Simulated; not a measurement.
## Zn(0001) / 6.0 Å vacuum / Re(0001) under bias

How does Zn(0001) / 6.0 Å vacuum / Re(0001) conduct as the bias rises, and where does the voltage fall?

Main program and level: unnamed code; plane-wave DFT, PBE, PAW files; density and current solved under bias between two reservoirs (Landauer), atoms on ideal sites; PAW set soft_1.

### 1. The structure

The cell holds 21 atoms: 10 Zn and 11 Re. Its edges and angles: a = 2.665 Å, b = 2.665 Å, c = 66.186 Å, α = 90.0°, β = 90.0°, γ = 120.0°. It derives from Zn and Re. Regions: left lead, 10 atoms (10 Zn); right lead, 11 atoms (11 Re). Vacuum lies along c.

### 2. Current against voltage

The density is solved on a 8×8 mesh with one point along the slab's normal, since vacuum closes the cell; the transmission takes a finer 18×18 mesh, because tunnelling weighs small parts of the zone. The current is taken at 300 K, and the energy step of 0.036 eV resolves that Fermi function; the density is filled with the wider smearing of 0.1 eV, which the coarser mesh needs. The outer part of each lead acts as a reservoir. Both signs of the bias are run because the two electrodes differ.

Input file input.yaml:

```yaml
crystal:
  lattice:
    - [2.6648, 0.0, 0.0]
    - [-1.3324, 2.307784496, 0.0]
    - [0.0, 0.0, 66.1861558767]
  atoms:
    - { symbol: Zn, position: [0.3333333333, 0.6666666667, 0.1057622989] }
    - { symbol: Zn, position: [0.6666666667, 0.3333333333, 0.1431318963] }
    - { symbol: Zn, position: [0.3333333333, 0.6666666667, 0.1805014937] }
    - { symbol: Zn, position: [0.6666666667, 0.3333333333, 0.2178710912] }
    - { symbol: Zn, position: [0.3333333333, 0.6666666667, 0.2552406886] }
    - { symbol: Zn, position: [0.6666666667, 0.3333333333, 0.292610286] }
    - { symbol: Zn, position: [0.3333333333, 0.6666666667, 0.3299798834] }
    - { symbol: Zn, position: [0.6666666667, 0.3333333333, 0.3673494808] }
    - { symbol: Zn, position: [0.3333333333, 0.6666666667, 0.4047190783] }
    - { symbol: Zn, position: [0.6666666667, 0.3333333333, 0.4420886757] }
    - { symbol: Re, position: [0.6666666667, 0.3333333333, 0.5327420747] }
    - { symbol: Re, position: [0.3333333333, 0.6666666667, 0.5688916374] }
    - { symbol: Re, position: [0.6666666667, 0.3333333333, 0.6050412] }
    - { symbol: Re, position: [0.3333333333, 0.6666666667, 0.6411907626] }
    - { symbol: Re, position: [0.6666666667, 0.3333333333, 0.6773403253] }
    - { symbol: Re, position: [0.3333333333, 0.6666666667, 0.7134898879] }
    - { symbol: Re, position: [0.6666666667, 0.3333333333, 0.7496394506] }
    - { symbol: Re, position: [0.3333333333, 0.6666666667, 0.7857890132] }
    - { symbol: Re, position: [0.6666666667, 0.3333333333, 0.8219385758] }
    - { symbol: Re, position: [0.3333333333, 0.6666666667, 0.8580881385] }
    - { symbol: Re, position: [0.6666666667, 0.3333333333, 0.8942377011] }
kpoints:
  mp_grid: { grid: [8, 8, 1] }
hamiltonian:
  xc: pbe
  pseudopotentials: { kind: paw, paw: { folder: soft_1 } }
scf:
  occupations: { method: fermi_dirac, width: 0.1 }
  max_iter: 80
output:
  current_voltage:
    leads: [[4, 6], [14, 16]]
    bias: [0.5, -0.5, 1.0, -1.0]
    kmesh: [18, 18]
    de: 0.036
    electrode_ends: [9, 10]
  write_potential: true
  write_density: true
  volumetric_format: npy
  elf: true
```

Started as:

```
dft run input.yaml --threads 4 --pin off --max-ram 15360MiB --backend cpu --events-out ev --progress --plain --runs-dir out
```

Numbers of over 12 decimals in the logs are rounded to 6 here.

What it wrote:

```text
Engine: dft, aarch64-unknown-linux-gnu
Pseudopotentials: kind: paw
Pseudopotential: Zn, paw, valence charge 12, recommended cutoff 420 eV (normal), soft_1/Zn.paw
Pseudopotential: Re, paw, valence charge 15, recommended cutoff 420 eV (normal), soft_1/Re.paw
Functional definition: PBE
  parameter kappa = 0.804
  parameter beta = 0.066725
  exchange = pbe_x(kappa = kappa, mu = beta*pi^2/3)
  correlation = pbe_c(beta = beta)
Crystal: 21 atoms, lattice volume = 407.031 Å³
Basis set: ecut = 420 eV, 8111 PW (Γ)
Bands: 171, of which v1, the nominal top of the filled ones, is band 143 counted from 1 (142 counted from 0)
Symmetry: 6 space group operations
Space group: P3m1 (ITA 156), of the structure as read, at distance tolerance 7.4e-5 Å
k-points: 10 of 64 (time reversal used)
Non-local potential: Zn, projectors of the file, l = 0: 2, l = 1: 2, l = 2: 3, l = 3: 1
Non-local potential: Re, projectors of the file, l = 0: 3, l = 1: 2, l = 2: 2, l = 3: 1
PAW form: soft (Blöchl's): semilocal exchange-correlation on the pseudo side does not see the compensation charge
PAW one-centre angular grid: Zn, 590 points (default); XC on 64 Gauss nodes
PAW one-centre angular grid: Re, 590 points (default); XC on 64 Gauss nodes
Initial wavefunctions: pseudopotential atomic-orbital guess
Functional: x = pbe(κ = 0.804, μ = 0.219515), c = pbe(β = 0.066725)
SCF iter   1: F=—  HF=-152763.632962 eV  |F-HF|=—  |Δ(HF+E_count)|=         —  Δρ=6.87e-2  dr2=5.93e3  ethr=3.10e-3  ⟨swp⟩=7.8  Hψ=7836  notcnv=0  defer=6
preconditioner: auto → LDOS  [metal: Δε(μ)=0.015 eV  Ē_g=6.572 eV  σ=0.100 eV  W_gap=0.04  n_scr=54 (ndim 8)  ℏωp=25.8 eV  f_vac=0.202  D(μ)=12.01/eV (n_scr^D=48)  β→1.0]
SCF iter   2: F=—  HF=-152753.053691 eV  |F-HF|=—  |Δ(HF+E_count)|=    1.06e1  Δρ=6.71e-2  dr2=1.03e2  ethr=3.10e-3  ⟨swp⟩=3.7  Hψ=4108  notcnv=0  defer=53
SCF iter   3: F=—  HF=-152749.555090 eV  |F-HF|=—  |Δ(HF+E_count)|=    3.50e0  Δρ=3.58e-2  dr2=6.14e0  ethr=3.10e-3  ⟨swp⟩=3.5  Hψ=4042  notcnv=0  defer=30
SCF iter   4: F=—  HF=-152748.313128 eV  |F-HF|=—  |Δ(HF+E_count)|=    1.24e0  Δρ=1.04e-2  dr2=5.60e0  ethr=2.15e-3  ⟨swp⟩=2.2  Hψ=3152  notcnv=0  defer=35
SCF iter   5: F=—  HF=-152748.246723 eV  |F-HF|=—  |Δ(HF+E_count)|=   6.64e-2  Δρ=3.31e-3  dr2=7.25e-1  ethr=1.97e-3  ⟨swp⟩=1.9  Hψ=2082  notcnv=0  defer=35
SCF iter   6: F=—  HF=-152748.241455 eV  |F-HF|=—  |Δ(HF+E_count)|=   5.27e-3  Δρ=1.03e-3  dr2=1.09e-2  ethr=2.54e-4  ⟨swp⟩=1.8  Hψ=2047  notcnv=0  defer=36
SCF iter   7: F=—  HF=-152748.239515 eV  |F-HF|=—  |Δ(HF+E_count)|=   1.94e-3  Δρ=2.38e-4  dr2=2.57e-3  ethr=3.83e-6  ⟨swp⟩=2.3  Hψ=2690  notcnv=0  defer=36
SCF iter   8: F=—  HF=-152748.239553 eV  |F-HF|=—  |Δ(HF+E_count)|=   3.83e-5  Δρ=9.78e-5  dr2=3.32e-4  ethr=9.03e-7  ⟨swp⟩=1.5  Hψ=1848  notcnv=0  defer=36
SCF iter   9: F=—  HF=-152748.239588 eV  |F-HF|=—  |Δ(HF+E_count)|=   3.52e-5  Δρ=4.47e-5  dr2=5.68e-5  ethr=1.16e-7  ⟨swp⟩=2.0  Hψ=2374  notcnv=0  defer=36
SCF iter  10: F=—  HF=-152748.239865 eV  |F-HF|=—  |Δ(HF+E_count)|=   2.77e-4  Δρ=3.34e-5  dr2=1.11e-5  ethr=1.99e-8  ⟨swp⟩=2.0  Hψ=2498  notcnv=0  defer=35
SCF iter  11: F=—  HF=-152748.239864 eV  |F-HF|=—  |Δ(HF+E_count)|=   6.86e-7  Δρ=9.59e-6  dr2=6.97e-7  ethr=3.89e-9  ⟨swp⟩=2.1  Hψ=2484  notcnv=0  defer=35
SCF iter  12: F=—  HF=-152748.239864 eV  |F-HF|=—  |Δ(HF+E_count)|=   1.39e-8  Δρ=4.16e-6  dr2=3.89e-7  ethr=3.51e-11  ⟨swp⟩=13.8  Hψ=7605  notcnv=0
SCF iter  13: F=-152748.239864 eV  HF=-152748.239864 eV  |F-HF|=1.62e-8  |Δ(HF+E_count)|=   7.65e-9  Δρ=1.99e-6  dr2=2.24e-8  ethr=3.51e-11  ⟨swp⟩=2.0  Hψ=4029  notcnv=0
SCF 1 converged in 13 iterations: F = -152748.239864 eV  dr2 = 2.24e-8
  greatest PAW one-centre occupation: 1.000 electrons in one spin orbital (limit 2), on the Re atom at site 14 (counted from 0), in its partial waves of l = 0
bias +0 V, iteration  1: dr2 1.07e-1 eV, mean Fermi level 12.6883 eV
bias +0 V, iteration  2: dr2 1.12e-3 eV, mean Fermi level 12.6843 eV
bias +0 V, iteration  3: dr2 1.19e-3 eV, mean Fermi level 12.6854 eV
bias +0 V, iteration  4: dr2 4.79e-5 eV, mean Fermi level 12.6851 eV
bias +0 V, iteration  5: dr2 5.60e-6 eV, mean Fermi level 12.6851 eV
bias +0 V, iteration  6: dr2 7.24e-7 eV, mean Fermi level 12.6852 eV
bias +0 V, iteration  7: dr2 1.65e-7 eV, mean Fermi level 12.6852 eV
bias +0 V, iteration  8: dr2 9.82e-9 eV, mean Fermi level 12.6852 eV
bias +0.5 V, iteration  1: dr2 1.19e2 eV, mean Fermi level 12.8445 eV
bias +0.5 V, iteration  2: dr2 3.12e1 eV, mean Fermi level 12.7632 eV
bias +0.5 V, iteration  3: dr2 1.01e0 eV, mean Fermi level 12.7079 eV
bias +0.5 V, iteration  4: dr2 1.71e-2 eV, mean Fermi level 12.6948 eV
bias +0.5 V, iteration  5: dr2 6.18e-4 eV, mean Fermi level 12.6943 eV
bias +0.5 V, iteration  6: dr2 1.89e-5 eV, mean Fermi level 12.6940 eV
bias +0.5 V, iteration  7: dr2 1.43e-5 eV, mean Fermi level 12.6939 eV
bias +0.5 V, iteration  8: dr2 1.84e-6 eV, mean Fermi level 12.6940 eV
bias +0.5 V, iteration  9: dr2 1.64e-7 eV, mean Fermi level 12.6940 eV
bias +0.5 V, iteration 10: dr2 1.98e-7 eV, mean Fermi level 12.6940 eV
bias +0.5 V, iteration 11: dr2 3.32e-9 eV, mean Fermi level 12.6940 eV
bias -0.5 V, iteration  1: dr2 1.86e-3 eV, mean Fermi level 12.6767 eV
bias -0.5 V, iteration  2: dr2 1.07e-4 eV, mean Fermi level 12.6772 eV
bias -0.5 V, iteration  3: dr2 1.19e-5 eV, mean Fermi level 12.6778 eV
bias -0.5 V, iteration  4: dr2 1.67e-6 eV, mean Fermi level 12.6778 eV
bias -0.5 V, iteration  5: dr2 1.92e-7 eV, mean Fermi level 12.6779 eV
bias -0.5 V, iteration  6: dr2 1.20e-7 eV, mean Fermi level 12.6779 eV
bias -0.5 V, iteration  7: dr2 1.36e-8 eV, mean Fermi level 12.6779 eV
bias +1 V, iteration  1: dr2 8.16e-3 eV, mean Fermi level 12.7002 eV
bias +1 V, iteration  2: dr2 1.34e-3 eV, mean Fermi level 12.7015 eV
bias +1 V, iteration  3: dr2 4.34e-5 eV, mean Fermi level 12.7032 eV
bias +1 V, iteration  4: dr2 2.66e-6 eV, mean Fermi level 12.7030 eV
bias +1 V, iteration  5: dr2 2.52e-6 eV, mean Fermi level 12.7030 eV
bias +1 V, iteration  6: dr2 2.15e-7 eV, mean Fermi level 12.7030 eV
bias +1 V, iteration  7: dr2 5.70e-8 eV, mean Fermi level 12.7030 eV
bias -1 V, iteration  1: dr2 2.27e-2 eV, mean Fermi level 12.6686 eV
bias -1 V, iteration  2: dr2 2.04e-4 eV, mean Fermi level 12.6701 eV
bias -1 V, iteration  3: dr2 5.11e-5 eV, mean Fermi level 12.6712 eV
bias -1 V, iteration  4: dr2 1.33e-5 eV, mean Fermi level 12.6712 eV
bias -1 V, iteration  5: dr2 4.12e-6 eV, mean Fermi level 12.6713 eV
bias -1 V, iteration  6: dr2 6.90e-7 eV, mean Fermi level 12.6713 eV
bias -1 V, iteration  7: dr2 1.15e-7 eV, mean Fermi level 12.6714 eV
bias -1 V, iteration  8: dr2 4.58e-9 eV, mean Fermi level 12.6714 eV
transmission: 152 of 1517 steps passed
transmission: 304 of 1517 steps passed
[...]
transmission: 1554 of 1554 steps passed
WARN: The output density's exchange-correlation potential varies sharply where the density is thin. Do not read a vacuum level from v_tot or v_xc, or from such a field of the output density. On a cell that repeats whose density bears no net charge and no dipole along the vacuum's axis use v_es (v_loc + v_h of the components); under efield.dipole_correction with no amplitude use v_es + v_field, which holds any externa [...]
SCF converged after 13 iterations
Free energy (F): -152748.239864 eV
Harris-Foulkes:  -152748.239864 eV  (|F-HF|=1.62e-8)
Internal energy: -152747.750558 eV  (E = F + TS)
E sigma→0 (E₀):  -152747.995211 eV
Entropy (-TS):   -0.489306 eV (-23.300 meV/atom)
Fermi energy:    12.685392 eV
--- Per-component energies (eV) ---
  E_band       = -1985.124987
  E_kinetic    = 7224.009016
  E_local      = -434125.605772  (includes V_loc(G=0)·N_el)
  E_nonlocal   = 9054.261407
  E_hartree    = 212700.283470
  E_xc         = -4705.660354
  E_vxc        = -3700.129960  (∫ρ·V_xc dr)
  E_paw        = -114710.041572  (= ΣΔE_a)
  E_vpaw       = -5838.176719  (= ΣTr[D̂ρ^β])
  E_aug_tail   = -0.002082  (compensation charges beyond the density's cutoff)
  E_ewald      = 171815.005328
  E_smearing   = -0.489306  (= −TS)
  E_closure    = -0.000000  (closes the sum)
  Σ components = -152748.239864   (vs F -152748.239864, Δ=0.00e0)
--- Band table (eV; the first three rows and the last of 10) ---
  k-point 0: bands = [... 139 lower, 11.2458, 11.3538, 11.3538, 11.4334, 11.4334, 11.5064, 11.5064, 11.5687, ... 24 higher]
  k-point 1: bands = [... 139 lower, 11.5865, 11.6105, 11.6275, 11.6614, 11.6621, 11.7008, 11.7177, 11.8356, ... 24 higher]
  k-point 2: bands = [... 139 lower, 12.3476, 12.3961, 12.4063, 12.5166, 12.6795, 12.8249, 12.8655, 13.0593, ... 24 higher]
  k-point 9: bands = [... 139 lower, 12.5658, 12.5909, 12.7442, 12.9571, 12.9654, 13.1430, 13.6627, 14.0954, ... 24 higher]
--- Current–voltage curve ---
  leads      : [4, 6] from 7.00 to 29.26 and [14, 16] from 35.26 to 59.19 Å, reservoirs outside 21.17 and 43.96
  electrodes : end at 29.26 and 35.26 Å
  density    : 202 bands, filled at a thermal energy of 1.000e-1 eV; current at 300 K
  bias (V)   current (A)   every other point   every other energy   edges, levels   drop (V)   electrons moved   misfit (meV)   iterations
        +0      0.0000e0            0.0000e0             0.0000e0        0.0000e0     +0.000            0.00e0          101.7   8
      +0.5     1.4909e-7           1.0663e-7            1.5262e-7      6.1559e-11     +0.498           5.69e-3          101.8   11
      -0.5    -1.3982e-7          -1.9112e-7           -1.3978e-7       3.2916e-9     -0.497          -5.31e-3          101.5   7
        +1     2.6610e-7           2.2252e-7            2.6906e-7       6.1980e-9     +0.996           1.14e-2          102.9   7
        -1    -3.0216e-7          -3.1396e-7           -3.0190e-7       1.7211e-9     -0.993          -1.03e-2          101.8   8
  At 0 V the conductance is 3.5418e-7 S, 5.7592e12 S/m².
```

It took 10 min on 4 threads of Arm Neoverse V1, shared host; peak memory 2.3 GiB; 35 min of CPU time.

Numbers from this step:

```yaml
free_energy: -152748.2399 eV
energy_at_zero_smearing: -152747.9952 eV
fermi_energy: 12.69 eV
conductance_at_0_v: 5.76e12 S/m²
conductance_at_0_v_per_cell: 0.004571 G₀
current_at_0p5_v: 1.49e-7 A
voltage_drop_at_0p5_v: 0.4976 V
current_at_minus_0p5_v: -1.40e-7 A
voltage_drop_at_minus_0p5_v: -0.4966 V
current_at_1_v: 2.66e-7 A
voltage_drop_at_1_v: 0.9960 V
current_at_minus_1_v: -3.02e-7 A
voltage_drop_at_minus_1_v: -0.9929 V
cell_area: 6.150 Å²
i_v_at_the_lowest_positive_bias_per_cell: 0.003848 G₀
```

Cell area 6.150 Å². The current through one cell, I by bias:

| bias (V) | current through one cell, I (nA) |
| --- | --- |
| -1.000 | -302 |
| -0.500 | -140 |
| 0.000 | 0 |
| 0.500 | 149 |
| 1.000 | 266 |

Curves for up to five of the biases; the window between the two Fermi levels is ±V/2. The transmission per spin, zone mean by energy, zero at the mean Fermi level; read off at these points:

| energy (eV) | 0 V | 0.5 V | -0.5 V | 1 V | -1 V |
| --- | --- | --- | --- | --- | --- |
| -0.792 | - | - | - | 0.00159 | 0.00133 |
| -0.720 | - | - | - | 0.00151 | 0.00224 |
| -0.648 | - | - | - | 0.00188 | 0.00171 |
| -0.540 | - | 0.00190 | 0.00107 | 0.00238 | 0.00210 |
| -0.468 | - | 0.00216 | 0.00159 | 0.00268 | 0.0158 |
| -0.396 | - | 0.00277 | 0.00172 | 0.00244 | 0.00242 |
| -0.324 | - | 0.00316 | 0.00269 | 0.00296 | 0.00146 |
| -0.252 | 0.00228 | 0.00305 | 0.00282 | 0.00320 | 0.00169 |
| -0.144 | 0.00366 | 0.00283 | 0.00272 | 0.00319 | 0.00190 |
| -0.072 | 0.00425 | 0.00356 | 0.00273 | 0.00278 | 0.00293 |
| 0.000 | 0.00430 | 0.00397 | 0.00318 | 0.00635 | 0.00315 |
| 0.072 | 0.0102 | 0.00405 | 0.00406 | 0.00339 | 0.00311 |
| 0.144 | 0.00426 | 0.00406 | 0.00476 | 0.00324 | 0.00321 |
| 0.252 | 0.00517 | 0.00825 | 0.00510 | 0.00372 | 0.00446 |
| 0.324 | - | 0.00461 | 0.0131 | 0.00381 | 0.00542 |
| 0.396 | - | 0.00437 | 0.00506 | 0.00391 | 0.00622 |
| 0.468 | - | 0.00467 | 0.00574 | 0.00403 | 0.00667 |
| 0.540 | - | 0.00473 | 0.00666 | 0.00444 | 0.00769 |
| 0.648 | - | - | - | 0.00476 | 0.00653 |
| 0.720 | - | - | - | 0.00507 | 0.00737 |
| 0.792 | - | - | - | 0.00672 | 0.00762 |

Table of open channels of the leads at 0 V, zone mean by energy, zero at the Fermi level:

| energy (eV) | channels left | channels right |
| --- | --- | --- |
| -0.288 | 0.688 | 1.50 |
| -0.252 | 0.725 | 1.53 |
| -0.216 | 0.688 | 1.52 |
| -0.180 | 0.688 | 1.66 |
| -0.144 | 0.651 | 1.65 |
| -0.108 | 0.651 | 1.61 |
| -0.072 | 0.651 | 1.57 |
| -0.036 | 0.651 | 1.53 |
| 0.000 | 0.651 | 1.52 |
| 0.036 | 0.688 | 1.42 |
| 0.072 | 0.688 | 1.42 |
| 0.108 | 0.651 | 1.37 |
| 0.144 | 0.645 | 1.39 |
| 0.180 | 0.645 | 1.39 |
| 0.216 | 0.645 | 1.40 |
| 0.252 | 0.654 | 1.33 |
| 0.288 | 0.707 | 1.33 |

Table of Hartree potential energy less that at 0 V, planar mean by z:

| z (Å) | 0.5 V (eV) | -0.5 V (eV) | 1 V (eV) | -1 V (eV) |
| --- | --- | --- | --- | --- |
| 2.5 | 0.120 | -0.127 | 0.238 | -0.259 |
| 5.0 | 0.232 | -0.235 | 0.462 | -0.474 |
| 7.5 | 0.258 | -0.255 | 0.517 | -0.508 |
| 10.0 | 0.259 | -0.258 | 0.519 | -0.512 |
| 12.5 | 0.259 | -0.259 | 0.518 | -0.516 |
| 15.0 | 0.259 | -0.258 | 0.518 | -0.516 |
| 17.5 | 0.258 | -0.254 | 0.517 | -0.507 |
| 20.0 | 0.257 | -0.253 | 0.515 | -0.506 |
| 22.5 | 0.258 | -0.256 | 0.516 | -0.511 |
| 25.0 | 0.257 | -0.256 | 0.514 | -0.510 |
| 27.5 | 0.259 | -0.258 | 0.518 | -0.515 |
| 30.0 | 0.252 | -0.251 | 0.505 | -0.500 |
| 32.5 | -0.0634 | 0.0486 | -0.123 | 0.0897 |
| 35.0 | -0.242 | 0.244 | -0.484 | 0.489 |
| 37.5 | -0.240 | 0.242 | -0.482 | 0.485 |
| 40.0 | -0.241 | 0.242 | -0.482 | 0.485 |
| 42.5 | -0.240 | 0.241 | -0.481 | 0.483 |
| 45.0 | -0.239 | 0.241 | -0.479 | 0.483 |
| 47.5 | -0.239 | 0.242 | -0.478 | 0.484 |
| 50.0 | -0.241 | 0.243 | -0.481 | 0.486 |
| 52.5 | -0.241 | 0.243 | -0.482 | 0.486 |
| 55.0 | -0.241 | 0.243 | -0.483 | 0.486 |
| 57.5 | -0.242 | 0.243 | -0.483 | 0.486 |
| 60.0 | -0.241 | 0.243 | -0.482 | 0.487 |
| 62.5 | -0.169 | 0.170 | -0.340 | 0.340 |
| 65.0 | -0.0534 | 0.0499 | -0.108 | 0.0988 |

Electrostatic potential energy in the ca plane at fractional y = 0.333, with atoms of Zn and Re within 0.2 Å of it. With pseudopotentials it is smooth inside the atoms' cores, unlike the true potential.

Ten even steps from '0' (-60 eV) to '9' (17 eV), each cell a mean:
```
45799998999974468999999999997423689887899742
02589999999841037999999999985100379998998620
00589999999840026999999999984000279999998510
12689999999852137999999999985100389988998620
56899988899975579999999999997534689877889853
88999876799998899999999999999877899755689987
99999866789999999999999999999888998754689998
88999977899998889999999999998777899865789987
```
Columns run along c (16.0 Å, from fractional 0.37 to 0.61 of the cell; values clipped at the 3rd and 97th percentile), rows up along a (2.7 Å). Atoms in or near the plane, at fractional coordinates: Zn at (0.37, 0.67), Zn at (0.44, 0.67), Re at (0.53, 0.67), Re at (0.61, 0.67).

Valence density in the ca plane at fractional y = 0.333, with atoms of Zn and Re within 0.2 Å of it. It is the smooth field of the valence electrons, not physical close to the nuclei.

Values in e/Å³, 5 rows by 16 columns, each cell a mean:
```
 3  0  0  0  1  3  0  0  0  0  2  3  0  1  0  3
16  0  0  0  4 15  0  0  0  0  3  5  0  0  0  5
 3  0  0  0  1  3  0  0  0  0  2  3  0  1  0  3
 0  0  1  0  0  0  0  0  0  0  0  1  0  1  0  1
 0  0  1  0  0  0  0  0  0  0  0  1  0  1  0  1
```
Columns run along c (16.0 Å, from fractional 0.37 to 0.61 of the cell), rows up along a (2.7 Å). Atoms in or near the plane, at fractional coordinates: Zn at (0.37, 0.67), Zn at (0.44, 0.67), Re at (0.53, 0.67), Re at (0.61, 0.67).

ELF in the ca plane at fractional y = 0.333, with atoms of Zn and Re within 0.2 Å of it. It is the smooth field of the valence electrons, not physical close to the nuclei.

Ten even steps from '0' (0.00) to '9' (0.70), each cell a mean:
```
11223333333221122321000012223798545434444369
00123555553210002221000011126989746544564599
00123566653210002221000001127978846655664597
00123444443210002221000011226999746544554499
12233333333221122321000012233677445344444357
33333222223333334421000013454444344356434444
44433222223344455421000013566554453367434545
22333222223332333321000013444444344345434434
```
Columns run along c (16.0 Å, from fractional 0.37 to 0.61 of the cell), rows up along a (2.7 Å). Atoms in or near the plane, at fractional coordinates: Zn at (0.37, 0.67), Zn at (0.44, 0.67), Re at (0.53, 0.67), Re at (0.61, 0.67).

The biased cycles converged, and the potential of a lead differs from one period to the next by at most 103 meV, more than the few hundredths of an eV wanted.

By hand: at 1 V the transmission averages 0.00345 per spin between −V/2 and V/2, so I ≈ G0 T V = 7.748×10⁻⁵ S × 0.00345 × 1 V = 2.7e-7 A, against 2.7e-7 A from the program's sum.

### 3. Slope of the curve

This step: plane-wave DFT, PBE, PAW files; density and current solved under bias between two reservoirs (Landauer), differences of the sweep; PAW set soft_1.

dI/dV by differences against bias:

| bias (V) | dI/dV by differences (G0 a cell) |
| --- | --- |
| -0.750 | 0.00419 |
| -0.250 | 0.00361 |
| 0.250 | 0.00385 |
| 0.750 | 0.00302 |

Rectification, by row:

| \|V\| (V) | I(+V) / \|I(-V)\| |
| --- | --- |
| 0.5 | 1.066 |
| 1 | 0.8806 |

### 4. Outcome

```
conductance at 0 V        : 5.8e12 S/m²
current density at -1 V   : -4.91e12 A/m²
current density at -0.5 V : -2.27e12 A/m²
current density at 0.5 V  : 2.42e12 A/m²
current density at 1 V    : 4.33e12 A/m²
voltage drop at 1 V       : 0.996 V
```

**Reading.** The junction passes 4.3e12 A/m² at 1 V and has a conductance of 5.8e12 S/m² at 0 V. With 0.0046 G0 per surface cell the junction is in the tunnelling regime. 99.6 % of the bias falls between the cuts in the two leads at 1 V, the rest at the reservoirs. From 0.5 to 1 V in size, I/V changes by a factor of 0.89 on the positive branch (near linear) and 1.1 on the negative one (near linear). The leads' potential fails to repeat by up to 103 meV, more than the few hundredths of an eV wanted. On every other k-point the current differs by up to 37 % (at -0.5 V), so the mesh isn't converged. Spin-orbit coupling is left out, which matters for Re. Re(0001) is compressed by 3.5 % in plane to fit Zn(0001), at its own atomic volume.

[Logs are printed without paths, hosts, clocks, repeated set-up lines and the standing remarks that a program may print on its own settings, such as how far it seeks lower states.]

[Hosts, paths, dates, database ids (printed as entryN), source tags and the programs' standing remarks are cut or masked in the printed files.]
